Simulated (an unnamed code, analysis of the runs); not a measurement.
# Scatterers in a linear P chain, part 3 of 4

Which defect blocks the current most, and in which spin?

unnamed code; DFT LDA, plane waves, PAW; relaxation of a chain's period (the session's first sound run).

So far, conductance of the junction (G₀): step 5 (transmission, 16 atoms, defect one P replaced by Rb) 0.00887.

**6. Landauer integrals, 16 atoms**

This step: Landauer integrals over the computed T(E), interpolated linearly between its energies (analysis of the runs above).

Conductance and thermopower are moments of T(E) over the thermal window; sliding the window along E stands for a gate that leaves T(E) rigid.

Numbers from this step:

```yaml
conductance_at_300_k_interpolated_from_t_e: 0.008885 G₀
thermopower_at_300_k: 19.61 μV/K
lorenz_number_over_l0: 1.049
```

T(E) held rigid; rough near sharp steps of T(E). The conductance at 300 K by shift of the leads' level:

shift of the leads' level (eV), conductance at 300 K (G₀) and a bar:
```
     -1.6     0.0133 ####
     -1.4     0.0096 ##
     -1.2     0.0072 #
     -1.0     0.0060 
     -0.8     0.0082 #
     -0.6     0.0334 ##############
     -0.4     0.0497 ######################
     -0.2     0.0190 #######
      0.0     0.0089 ##
      0.2     0.0063 
      0.4     0.0059 
      0.6     0.0064 
      0.8     0.0078 #
      1.0     0.0106 ##
      1.2     0.0163 #####
      1.4     0.0296 ############
      1.6     0.0659 ##############################
```

T(E) held rigid; rough near sharp steps of T(E). Table of thermopower at 300 K by shift of the leads' level:

shift of the leads' level (eV), thermopower at 300 K (μV/K) and a bar from the least value:
```
    -1.65       13.0 ######################
    -1.55       12.5 ######################
    -1.40       11.4 ######################
    -1.30       10.5 #####################
    -1.20        9.1 #####################
    -1.10        6.9 ####################
    -0.95       -2.7 #################
    -0.85      -21.2 ###########
    -0.75      -48.9 ###
    -0.65      -57.1 
    -0.50      -13.8 ##############
    -0.40       20.3 #########################
    -0.30       37.3 ##############################
    -0.15       33.1 #############################
    -0.05       23.9 ##########################
     0.05       15.7 #######################
     0.15        9.4 #####################
     0.30        2.7 ###################
     0.40       -0.5 ##################
     0.50       -3.0 #################
     0.65       -6.3 ################
     0.75       -8.3 ################
     0.85      -10.3 ###############
     0.95      -12.4 ##############
     1.10      -16.0 #############
     1.20      -18.8 ############
     1.30      -21.9 ###########
     1.40      -25.6 ##########
     1.55      -31.9 ########
     1.65      -37.0 ######
```

The two levels move by half the bias each and T(E) is held rigid. Current from the zero-bias T(E) against bias:

```csv
bias (V),current from the zero-bias T(E) (μA)
0.000,0
0.100,0.0694
0.200,0.142
0.300,0.221
0.400,0.312
0.500,0.420
0.600,0.553
0.700,0.717
0.800,0.916
0.900,1.14
1.000,1.38
1.100,1.59
1.200,1.77
1.300,1.90
1.400,2.00
1.500,2.08
1.600,2.14
1.700,2.20
1.800,2.26
1.900,2.32
2.000,2.38
```

By hand, Mott's formula: S = −(π²k²T/3e) d ln T/dE, and π²k²T/3e = 7.33 μV/K × eV at 300 K. The computed T is 0.0108 at -0.075 eV and 0.00754 at +0.065 eV, so d ln T/dE ≈ -2.60 per eV and S ≈ 19.0 μV/K, against 19.6 from the integrals.

The thermopower is 19.6 μV/K. The Lorenz ratio is 1.05, where the Wiedemann-Franz law gives 1. Moving the level by up to 0.1 eV either way gives 12 to 29 μV/K.

**7. Relaxation of the scattering region, 17 atoms, spin collinear, defect N set into the chain**

This step: DFT LDA, plane waves, PAW; relaxation of a junction in a chain, ends held (unnamed code).

System of this step: linear P chain, N set into the chain. The cell holds 17 atoms: 16 P and 1 N. Its edges and angles: a = 7.500 Å, b = 7.500 Å, c = 34.700 Å, α = 90.0°, β = 90.0°, γ = 90.0°. Regions: held atoms, 7 atoms (7 P); free atoms, 10 atoms (9 P and 1 N). Vacuum lies along a and b. The structure's axis is c.

10 atoms at the defect are free to relax, while 7 stay where the perfect chain has them, so that the ends still repeat as a lead.

input.yaml reads:

```yaml
crystal:
  lattice:
    - [7.5, 0.0, 0.0]
    - [0.0, 7.5, 0.0]
    - [0.0, 0.0, 34.6995887778]
  atoms:
    - { symbol: P, position: [0.5, 0.5, 0.0] }
    - { symbol: P, position: [0.5, 0.5, 0.059993126] }
    - { symbol: P, position: [0.5, 0.5, 0.119986252] }
    - { symbol: P, position: [0.5, 0.5, 0.179979378] }
    - { symbol: P, position: [0.5, 0.5, 0.239972504] }
    - { symbol: P, position: [0.5, 0.5, 0.29996563] }
    - { symbol: P, position: [0.5, 0.5, 0.359958755] }
    - { symbol: P, position: [0.5, 0.5, 0.419951881] }
    - { symbol: P, position: [0.5, 0.5, 0.479945007] }
    - { symbol: P, position: [0.5, 0.5, 0.580048119] }
    - { symbol: P, position: [0.5, 0.5, 0.640041245] }
    - { symbol: P, position: [0.5, 0.5, 0.70003437] }
    - { symbol: P, position: [0.5, 0.5, 0.760027496] }
    - { symbol: P, position: [0.5, 0.5, 0.820020622] }
    - { symbol: P, position: [0.5, 0.5, 0.880013748] }
    - { symbol: P, position: [0.5, 0.5, 0.940006874] }
    - { symbol: "N", position: [0.5, 0.5, 0.528677573], spin: 0.3 }
magnetization:
  spin_polarized: true
kpoints:
  mp_grid: { grid: [1, 1, 2] }
scf:
  occupations: { method: fermi_dirac, width: 0.05 }
hamiltonian:
  xc: lda
relax:
  constraints: [{ sites: [0, 1, 2, 3, 13, 14, 15] }]
  f_tol: 0.03
  max_steps: 40
```

The run is started by

```
dft run input.yaml --threads 4 --pin off --max-ram 8192MiB --backend cpu --events-out ev --progress --plain --runs-dir out
```

Numbers of over 12 decimals in the logs are rounded to 6 here.

Output:

```text
[...]
Crystal: 17 atoms, lattice volume = 1951.852 Å³
Basis set: ecut = 420 eV, 38243 PW (Γ)
Bands: 60, of which v1, the nominal top of the filled ones, is band 43 counted from 1 (42 counted from 0)
Symmetry: 8 space group operations
[...]
k-points: 2
[...]
Starting moments: Σ|m| = 0.3 μB on 1 of 17 sites
[...]
SCF iter   1: F=—  HF=-11967.159628 eV  |F-HF|=—  |Δ(HF+E_count)|=         —  Δρ=1.03e-2 (↑8.31e-3 ↓1.03e-2)  dr2=9.87e0  dr2_m=2.88e-2  M=0.049 μB ∫|m|=0.119 μB  β_m=0.30  ethr=3.10e-3  ⟨swp⟩=7.0  Hψ=1208  notcnv=0  defer=2
[...]
spin=Collinear: LDOS preconditioning applied to the charge; magnetization (m = ρ↑ − ρ↓) channel mixes plain (no charge-response kernel on spin).
SCF iter   2: F=—  HF=-11965.496676 eV  |F-HF|=—  |Δ(HF+E_count)|=    1.66e0  Δρ=5.84e-3 (↑4.54e-3 ↓5.84e-3)  dr2=3.26e0  dr2_m=1.45e-2  M=0.032 μB ∫|m|=0.101 μB  β_m=0.30  ethr=3.10e-3  ⟨swp⟩=2.0  Hψ=482  notcnv=0  defer=17
[...]
spin=Collinear: Resta preconditioning applied to the charge; magnetization (m = ρ↑ − ρ↓) channel mixes plain (no charge-response kernel on spin).
SCF iter   3: F=—  HF=-11964.811669 eV  |F-HF|=—  |Δ(HF+E_count)|=   6.85e-1  Δρ=2.03e-3 (↑1.74e-3 ↓2.03e-3)  dr2=5.77e0  dr2_m=8.02e-3  M=0.034 μB ∫|m|=0.099 μB  β_m=0.30  ethr=3.10e-3  ⟨swp⟩=3.0  Hψ=463  notcnv=0  defer=21
[...]
SCF iter  25: F=-11964.602857 eV  HF=-11964.602857 eV  |F-HF|=1.04e-7  |Δ(HF+E_count)|=   5.13e-8  Δρ=7.43e-7 (↑5.40e-7 ↓7.43e-7)  dr2=1.14e-7  dr2_m=6.03e-9  M=-0.001 μB ∫|m|=0.001 μB  ethr=3.78e-11  ⟨swp⟩=1.0  Hψ=753  notcnv=0
[...]
SCF 1 converged in 25 iterations: F = -11964.602857 eV  dr2 = 1.14e-7
[...]
relax step   1: F+E_penalty+E_count = -11964.60285686 eV  Δ(F+E_penalty+E_count) = +0.000e0 eV  max|allowed force component| = 3.623e0 eV/Å  Δτ_max = 0.0000 Å  (25 SCF iters, dr2 threshold 2.25e-5 eV, accepted)
[...]
Starting moments: Σ|m| = 0.3 μB on 1 of 17 sites; this step starts from the density that it was given
[...]
SCF iter  11: F=-11965.029421 eV  HF=-11965.029421 eV  |F-HF|=3.27e-8  |Δ(HF+E_count)|=   1.62e-6  Δρ=6.70e-6 (↑6.52e-6 ↓6.70e-6)  dr2=3.61e-6  dr2_m=5.47e-8  M=-0.000 μB ∫|m|=0.000 μB  ethr=1.93e-8  ⟨swp⟩=2.0  Hψ=547  notcnv=0
[...]
SCF 2 converged in 11 iterations: F = -11965.029421 eV  dr2 = 3.61e-6
[...]
relax step   2: F+E_penalty+E_count = -11965.02942097 eV  Δ(F+E_penalty+E_count) = -4.266e-1 eV  max|allowed force component| = 2.951e0 eV/Å  Δτ_max = 0.0740 Å  (11 SCF iters, dr2 threshold 1.00e-4 eV, accepted)
[...]
SCF iter  12: F=-11964.962981 eV  HF=-11964.963043 eV  |F-HF|=6.17e-5  |Δ(HF+E_count)|=   8.89e-6  Δρ=9.90e-6 (↑9.58e-6 ↓9.90e-6)  dr2=6.92e-5  dr2_m=2.42e-8  M=-0.000 μB ∫|m|=0.001 μB  ethr=3.52e-8  ⟨swp⟩=2.2  Hψ=743  notcnv=0
[...]
SCF 3 converged in 12 iterations: F = -11964.962981 eV  dr2 = 6.92e-5
[...]
relax step   3: F+E_penalty+E_count = -11964.96298106 eV  Δ(F+E_penalty+E_count) = +6.644e-2 eV  max|allowed force component| = 6.530e0 eV/Å  Δτ_max = 0.1974 Å  (12 SCF iters, dr2 threshold 1.00e-4 eV, rejected (line search))
[...]
relax step   4: F+E_penalty+E_count = -11965.34585927 eV  Δ(F+E_penalty+E_count) = -3.164e-1 eV  max|allowed force component| = 6.742e-1 eV/Å  Δτ_max = 0.0987 Å  (19 SCF iters, accepted)
[...]
relax step   5: F+E_penalty+E_count = -11965.32908041 eV  Δ(F+E_penalty+E_count) = +1.678e-2 eV  max|allowed force component| = 7.709e-1 eV/Å  Δτ_max = 0.0807 Å  (11 SCF iters, dr2 threshold 2.84e-5 eV, rejected (line search))
[...]
relax step   6: F+E_penalty+E_count = -11965.36834994 eV  Δ(F+E_penalty+E_count) = -2.249e-2 eV  max|allowed force component| = 1.037e-1 eV/Å  Δτ_max = 0.0403 Å  (14 SCF iters, accepted)
[...]
relax step   7: F+E_penalty+E_count = -11965.37168944 eV  Δ(F+E_penalty+E_count) = -3.340e-3 eV  max|allowed force component| = 8.850e-2 eV/Å  Δτ_max = 0.0347 Å  (17 SCF iters, accepted)
[...]
relax step   8: F+E_penalty+E_count = -11965.37250332 eV  Δ(F+E_penalty+E_count) = -8.139e-4 eV  max|allowed force component| = 6.862e-2 eV/Å  Δτ_max = 0.0136 Å  (14 SCF iters, accepted)
[...]
relax step   9: F+E_penalty+E_count = -11965.37277263 eV  Δ(F+E_penalty+E_count) = -2.693e-4 eV  max|allowed force component| = 2.216e-2 eV/Å  Δτ_max = 0.0093 Å  (11 SCF iters, dr2 threshold 2.83e-6 eV, accepted)
[...]
SCF iter   5: F=-11965.372773 eV  HF=-11965.372773 eV  |F-HF|=1.05e-9  |Δ(HF+E_count)|=   1.51e-9  Δρ=9.31e-8 (↑7.24e-8 ↓9.31e-8)  dr2=1.67e-9  dr2_m=4.12e-11  M=-0.000 μB ∫|m|=0.000 μB  ethr=2.60e-11  ⟨swp⟩=2.0  Hψ=564  notcnv=0
[...]
SCF 10 converged in 5 iterations: F = -11965.372773 eV  dr2 = 1.67e-9
relax step  10: F+E_penalty+E_count = -11965.37277265 eV  Δ(F+E_penalty+E_count) = -1.148e-8 eV  max|allowed force component| = 2.215e-2 eV/Å  Δτ_max = 0.0000 Å  (5 SCF iters, accepted)
SCF converged after 5 iterations
Magnetization: -0.0000 μB (42.5000 up, 42.5000 down)
Absolute magnetization: 0.0000 μB (∫|ρ↑−ρ↓|, with the PAW one-centre terms)
[...]
Per-site moments (μB) at R_I (Å): [(-4.914201754420166e-7, 0.858716), (1.6456340793966167e-7, 0.858716), (-2.280439813374187e-7, 0.858716), (-1.3905997490930108e-7, 0.858716), (1.7030533700633424e-7, 0.856431), (-3.15008615268159e-7, 0.822216), (3.981475212770981e-7, 0.822216), (-4.89743324503179e-7, 0.854943), (-1.2118239471463456e-7, 0.652792), (-2.716535226170877e-7, 0.653985), (5.858989000256033e-7, 0.877676), (-6.06615806726484e-7, 0.822992), (1.3370460609998831e-7, 0.822992), (-1.6770139422208378e-7, 0.858716), (-3.518787760799058e-7, 0.858716), (2.6996142262294724e-7, 0.858716), (-6.04235945571211e-8, 0.652792)]
Free energy (F): -11965.372773 eV
[...]
Internal energy: -11965.297181 eV  (E = F + TS)
E sigma→0 (E₀):  -11965.334977 eV
Entropy (-TS):   -0.075591 eV (-4.447 meV/atom)
Fermi energy:    -3.603349 eV
[...]
--- Forces (eV/Å), atoms counted from 1 ---
  atom   1  P     -0.00000000     0.00000000    -0.04076827
  atom   2  P     -0.00000000     0.00000000     0.33682926
  atom   3  P      0.00000000     0.00000000     0.65116698
  atom   4  P      0.00000000     0.00000000    -0.68100640
  atom   5  P     -0.00000000     0.00000000    -0.01782439
  atom   6  P      0.00000000     0.00000000    -0.01842799
  atom   7  P      0.00000000     0.00000000     0.02214747
  atom   8  P      0.00000000     0.00000000    -0.00333106
  atom   9  P      0.00000000     0.00000000    -0.02016704
  atom  10  P     -0.00000000     0.00000000    -0.01226620
  atom  11  P      0.00000000     0.00000000     0.00161033
  atom  12  P      0.00000000     0.00000000     0.00723832
  atom  13  P     -0.00000000     0.00000000    -0.00915801
  atom  14  P     -0.00000000     0.00000000     0.13562955
  atom  15  P      0.00000000     0.00000000     0.39166861
  atom  16  P      0.00000000     0.00000000    -0.76361481
  atom  17  N      0.00000000     0.00000000     0.02027544
  max |Σ_I F_I| component: 1.78e-6 eV/Å
--- Relaxed structure (10 steps of the walk, 8 accepted, 0 SCFs on fresh bases) ---
  F+E_penalty+E_count = -11965.37277265 eV   max|allowed force component| = 2.215e-2 eV/Å
  atoms:
    - { symbol: P, position: [0.5, 0.5, 0.0] }
    - { symbol: P, position: [0.5, 0.5, 0.059993126] }
    - { symbol: P, position: [0.5, 0.5, 0.119986252] }
    - { symbol: P, position: [0.5, 0.5, 0.179979378] }
    - { symbol: P, position: [0.5, 0.5, 0.242510] }
    - { symbol: P, position: [0.5, 0.5, 0.302344] }
    - { symbol: P, position: [0.5, 0.5, 0.359787] }
    - { symbol: P, position: [0.5, 0.5, 0.423890] }
    - { symbol: P, position: [0.5, 0.5, 0.483619] }
    - { symbol: P, position: [0.5, 0.5, 0.574915] }
    - { symbol: P, position: [0.5, 0.5, 0.637591] }
    - { symbol: P, position: [0.5, 0.5, 0.698909] }
    - { symbol: P, position: [0.5, 0.5, 0.756406] }
    - { symbol: P, position: [0.5, 0.5, 0.820021] }
    - { symbol: P, position: [0.5, 0.5, 0.880013748] }
    - { symbol: P, position: [0.5, 0.5, 0.940007] }
    - { symbol: N, position: [0.5, 0.5, 0.529226] }
```

It took 34 s on 4 threads of AMD EPYC 9R45, shared host; peak memory 2.6 GiB.

Relaxation path:

```csv
step,energy less that of the first step (eV),largest force component (eV/Å)
1,0.0000,3.6233
2,-0.4266,2.9509
3,-0.3601,6.5304
4,-0.7430,0.6742
5,-0.7262,0.7709
6,-0.7655,0.1037
7,-0.7688,0.0885
8,-0.7696,0.0686
9,-0.7699,0.0222
10,-0.7699,0.0221
```

Relaxation steps 3, 5 were tried and not accepted.

Forces are held to the 8 operations that the run works with; a distortion that breaks them can't arise in this run.

The atoms that moved most (Å):

```csv
atom,dx,dy,dz,length
P10,0.000,0.000,-0.178,0.178
P8,0.000,0.000,0.137,0.137
P9,0.000,0.000,0.127,0.127
P13,0.000,0.000,-0.126,0.126
P5,0.000,0.000,0.088,0.088
P11,0.000,0.000,-0.085,0.085
P6,0.000,0.000,0.083,0.083
P12,0.000,0.000,-0.039,0.039
```

Final coordinates:

```cif
data_structure
_symmetry_space_group_name_H-M 'P 1'
_symmetry_Int_Tables_number 1
_cell_length_a 7.5000
_cell_length_b 7.5000
_cell_length_c 34.6996
_cell_angle_alpha 90.000
_cell_angle_beta 90.000
_cell_angle_gamma 90.000
_cell_volume 1951.85
loop_
_atom_site_label
_atom_site_type_symbol
_atom_site_fract_x
_atom_site_fract_y
_atom_site_fract_z
_atom_site_occupancy
P1 P 0.50000 0.50000 0.00000 1
P2 P 0.50000 0.50000 0.05999 1
P3 P 0.50000 0.50000 0.11999 1
P4 P 0.50000 0.50000 0.17998 1
P5 P 0.50000 0.50000 0.24251 1
P6 P 0.50000 0.50000 0.30234 1
P7 P 0.50000 0.50000 0.35979 1
P8 P 0.50000 0.50000 0.42389 1
P9 P 0.50000 0.50000 0.48362 1
P10 P 0.50000 0.50000 0.57492 1
P11 P 0.50000 0.50000 0.63759 1
P12 P 0.50000 0.50000 0.69891 1
P13 P 0.50000 0.50000 0.75641 1
P14 P 0.50000 0.50000 0.82002 1
P15 P 0.50000 0.50000 0.88001 1
P16 P 0.50000 0.50000 0.94001 1
N17 N 0.50000 0.50000 0.52923 1
```

This step gave:

| Property | Result |
| --- | --- |
| energy at zero smearing | -11965.3350 eV |

The largest force component on a free atom ends at 0.022 eV/Å, under the limit of 0.03. N ends nearest to P at 1.58 Å and P at 1.59 Å.

**8. Transmission, 17 atoms, defect N set into the chain**

This step: DFT LDA, plane waves, PAW; transmission of a junction in a chain (unnamed code).

The transmission is computed for this geometry in the same way.

input.yaml reads:

```yaml
crystal:
  lattice:
    - [7.5, 0.0, 0.0]
    - [0.0, 7.5, 0.0]
    - [0.0, 0.0, 34.6995887778]
  atoms:
    - { symbol: P, position: [0.5, 0.5, 0.0] }
    - { symbol: P, position: [0.5, 0.5, 0.059993126] }
    - { symbol: P, position: [0.5, 0.5, 0.119986252] }
    - { symbol: P, position: [0.5, 0.5, 0.179979378] }
    - { symbol: P, position: [0.5, 0.5, 0.2425100481] }
    - { symbol: P, position: [0.5, 0.5, 0.3023435144] }
    - { symbol: P, position: [0.5, 0.5, 0.3597865529] }
    - { symbol: P, position: [0.5, 0.5, 0.4238895431] }
    - { symbol: P, position: [0.5, 0.5, 0.4836190461] }
    - { symbol: P, position: [0.5, 0.5, 0.5749153375] }
    - { symbol: P, position: [0.5, 0.5, 0.6375908862] }
    - { symbol: P, position: [0.5, 0.5, 0.6989085737] }
    - { symbol: P, position: [0.5, 0.5, 0.7564058264] }
    - { symbol: P, position: [0.5, 0.5, 0.820020622] }
    - { symbol: P, position: [0.5, 0.5, 0.880013748] }
    - { symbol: P, position: [0.5, 0.5, 0.940006874] }
    - { symbol: "N", position: [0.5, 0.5, 0.5292255387] }
kpoints:
  mp_grid: { grid: [1, 1, 4] }
scf:
  occupations: { method: fermi_dirac, width: 0.05 }
hamiltonian:
  xc: lda
output:
  transmission:
    e_range: [-2, 2]
    de: 0.035
    kmesh: [1, 1]
    reduced_basis: true
    leads: [[15, 0]]
  dos: { projected: true, e_range: [-4, 3] }
  write_potential: true
  write_density: true
  volumetric_format: npy
```

Output:

```text
[...]
Crystal: 17 atoms, lattice volume = 1951.852 Å³
Basis set: ecut = 420 eV, 38243 PW (Γ)
Bands: 60, of which v1, the nominal top of the filled ones, is band 43 counted from 1 (42 counted from 0)
Symmetry: 8 space group operations
[...]
k-points: 3 of 4 (time reversal used)
[...]
SCF iter   1: F=—  HF=-11965.487734 eV  |F-HF|=—  |Δ(HF+E_count)|=         —  Δρ=5.02e-3  dr2=3.71e0  ethr=1.77e-3  ⟨swp⟩=8.7  Hψ=1062  notcnv=0  defer=1
[...]
SCF iter   9: F=-11965.382864 eV  HF=-11965.382864 eV  |F-HF|=3.10e-9  |Δ(HF+E_count)|=   1.58e-8  Δρ=5.57e-7  dr2=1.06e-8  ethr=1.18e-10  ⟨swp⟩=13.3  Hψ=714  notcnv=0
SCF 1 converged in 9 iterations: F = -11965.382864 eV  dr2 = 1.06e-8
[...]
transmission: 44 of 264 steps passed
transmission: 88 of 264 steps passed
[...]
transmission: 264 of 264 steps passed
[...]
SCF converged after 9 iterations
Free energy (F): -11965.382864 eV
[...]
Internal energy: -11965.318945 eV  (E = F + TS)
E sigma→0 (E₀):  -11965.350905 eV
Entropy (-TS):   -0.063919 eV (-3.760 meV/atom)
Fermi energy:    -3.539157 eV
[...]
--- Band table (eV) ---
  k-point 0: bands = [... 39 lower, -4.0064, -3.8399, -3.8399, -3.6008, -3.6008, -3.1619, -2.6550, -2.6550, ... 13 higher]
  k-point 1: bands = [... 39 lower, -4.1765, -3.9868, -3.9868, -3.4361, -3.4361, -2.9847, -2.8808, -2.8808, ... 13 higher]
  k-point 2: bands = [... 39 lower, -4.3507, -4.1273, -4.1273, -3.2323, -3.2323, -3.1015, -3.1015, -2.7865, ... 13 higher]
--- Transmission ---
  basis      : 497 plane waves across, 44 finite elements along
  points     : 1, standing for a mesh of 1 x 1
[...]
filled         : 53.1 meV over the level at which it is neutral
    channels       : 3.000000e0 a spin
[...]
junction   : crystal 0 to crystal 0, 0.35 to 32.96 Å
    transmission   : 1.503252e0 a spin
[...]
conductance    : 2.0804e14 S/m² at 300 K (2.0813e14 on every other energy)
[...]
resistance     : 2.3870e-3 Ω µm² beyond half of each lead's own
```

Run time: 11 s. Hardware: 4 threads; peak memory 1.8 GiB; 40 s of CPU time.

Numbers from this step:

```
energy at zero smearing                                      : -11965.3509 eV
transmission at the energy nearest the Fermi level, one spin : 1.503
step of the lead's Hamiltonian                               : 31.5 meV
conductance of the junction                                  : 1.510 G₀
```

Transmission, one spin against energy, zero at the Fermi level:

```csv
energy (eV),"transmission, one spin"
-2.00,1.14
-1.90,1.98
-1.86,2.03
-1.79,1.77
-1.69,1.46
-1.58,1.46
-1.48,1.66
-1.37,1.97
-1.26,2.13
-1.23,2.12
-1.12,1.95
-1.02,1.74
-0.92,1.56
-0.81,1.45
-0.70,1.37
-0.60,1.33
-0.49,1.31
-0.39,1.32
-0.28,1.34
-0.18,1.38
-0.07,1.45
-0.01,1.50
0.07,1.57
0.17,1.69
0.28,1.83
0.38,1.95
0.48,2.04
0.59,2.08
0.69,2.08
0.80,2.05
0.91,2.04
1.01,2.05
1.11,2.10
1.22,2.18
1.36,2.32
1.47,2.42
1.57,2.49
1.68,2.53
1.71,2.53
1.78,2.53
1.89,2.50
1.99,2.48
```

The open channels of the lead, one spin stays at 3 for energy from -2 to 1.99 eV.

Projected DOS an atom over height of the atomic layer and energy from the Fermi level.  broadened by a Gaussian of 0.15 eV, since few k-points sample the long cell.

Values in states/eV, 12 rows by 16 columns, each cell a mean:
```
0.29 0.53 0.52 0.34 0.46 0.53 0.41 0.48 0.42 0.35 0.42 0.43 0.36 0.44 0.56 0.39
0.53 0.38 0.52 0.53 0.45 0.43 0.47 0.51 0.32 0.53 0.57 0.36 0.56 0.57 0.37 0.54
0.64 0.51 0.52 0.66 0.47 0.52 0.53 0.53 0.36 0.53 0.53 0.49 0.58 0.58 0.60 0.46
0.48 0.43 0.35 0.52 0.40 0.37 0.44 0.34 0.25 0.38 0.36 0.42 0.38 0.49 0.47 0.33
0.60 0.75 0.68 0.68 0.89 0.53 0.72 0.49 0.39 0.46 0.62 0.59 0.51 0.96 0.47 0.86
0.58 0.68 0.58 0.72 0.74 0.46 0.65 0.54 0.33 0.45 0.95 0.57 0.68 0.70 0.56 0.67
0.77 0.69 0.69 0.91 0.68 0.61 0.81 0.95 0.48 0.60 1.26 0.71 0.82 0.91 0.71 0.71
1.11 0.76 0.82 1.17 0.93 0.62 1.17 1.68 0.67 0.61 0.92 0.67 0.52 1.02 1.08 0.57
1.13 1.48 1.77 1.15 1.03 1.57 1.33 0.72 0.27 0.30 0.92 1.95 1.70 1.03 1.60 1.61
1.46 1.37 1.12 0.95 1.39 1.78 1.05 0.37 0.13 0.14 0.45 1.17 1.35 0.99 1.13 1.35
0.12 0.13 0.16 0.21 0.23 0.25 0.27 0.22 0.13 0.15 0.23 0.24 0.23 0.23 0.18 0.14
0.27 0.27 0.28 0.29 0.28 0.25 0.26 0.23 0.14 0.17 0.26 0.27 0.29 0.31 0.29 0.28
```
Columns: height of the atomic layer (Å) from 0 to 32.6 (not evenly spaced); rows upwards: energy from the Fermi level (eV) from -3.98 to 1.47.

The conductance is 1.51 G₀, with 3 channels a spin open in the lead. The lead's Hamiltonian steps by 31.5 meV, which the program calls too much for a lead.

(Part 3 of 4 ends here.)

[Logs are printed without paths, hosts, clocks, repeated set-up lines and the standing remarks that a program may print on its own settings, such as how far it seeks lower states.]

[Hosts, paths, dates, database ids (printed as entryN), source tags and the programs' standing remarks are cut or masked in the printed files.]
